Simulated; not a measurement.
### CdO (model cell, started as NiAs type): from the cell to its phonons

It takes space group P6_3/mmc (No. 194, hexagonal). The conventional cell has a = 3.253 Å, b = 3.253 Å, c = 5.717 Å, α = 90.00°, β = 90.00°, γ = 120.00°. Nearest to Cd lie 6 O at 2.36 Å. Nearest to O lie 6 Cd at 2.36 Å. Farther neighbours and most contacts between anions are not listed.

```
method                                                  : DFT PBEsol, scalar-relativistic, plane waves, PAW; PAW set soft_1
program                                                 : unnamed code
settings of one run                                     : cutoff 420 eV, 15×15×8 k-mesh, 3×3×2 q-mesh, Methfessel-Paxton occupations, smearing width 0.2 eV, PAW set soft 1
cost                                                    : 5 runs, 14 min in all on 4 threads of Arm Neoverse V1, shared host (the runs of this entry)
notes                                                   : The structure was built from a prototype and need not be the compound’s stable phase. The program’s warnings: eigensolver not converged and phonon interpolation lacks quadrupole term. With no gap, or one that is small against the smearing, the frequencies hang on the k mesh and the smearing, most of all near Kohn anomalies. A semilocal functional can close a gap that the real compound would have, so the metallic treatment may be an artefact of the level. The PAW files were made for PBE and serve the other functionals too. A phonon run warned that its eigensolver left some bands unconverged in a pass. [rest of the remark cut]
space group after relaxation (within 0.01 Å)            : P6_3/mmc
volume per atom                                         : 13.1 Å³
electronic character                                    : no gap on this mesh
highest optical mode at the zone centre (no LO-TO term) : 425 cm⁻¹
lowest optical zone-centre mode                         : 58.8 cm⁻¹
lowest mode on the q mesh (acoustic modes at Γ apart)   : 35.4 cm⁻¹
highest frequency on the path or at a solved wavevector : 443 cm⁻¹
zero-point energy per atom                              : 39.6 meV
heat capacity at 300 K                                  : 22.5 J/(mol atoms K)
vibrational entropy at 300 K                            : 30.1 J/(mol atoms K)
Debye temperature (second moment)                       : 449 K
imaginary modes on the 3×3×2 q mesh                     : none
```

The structure is a minimum as far as tested: no mode is imaginary at the 6 irreducible wavevectors of the 3×3×2 mesh, and the softest away from the acoustic zeros lies at 35 cm⁻¹. The optical modes at Γ span 59 to 425 cm⁻¹.

[Logs are printed without paths, hosts, clocks, repeated set-up lines and the standing remarks that a program may print on its own settings, such as how far it seeks lower states.]

[Hosts, paths, dates, database ids (printed as entryN), source tags and the programs' standing remarks are cut or masked in the printed files.]
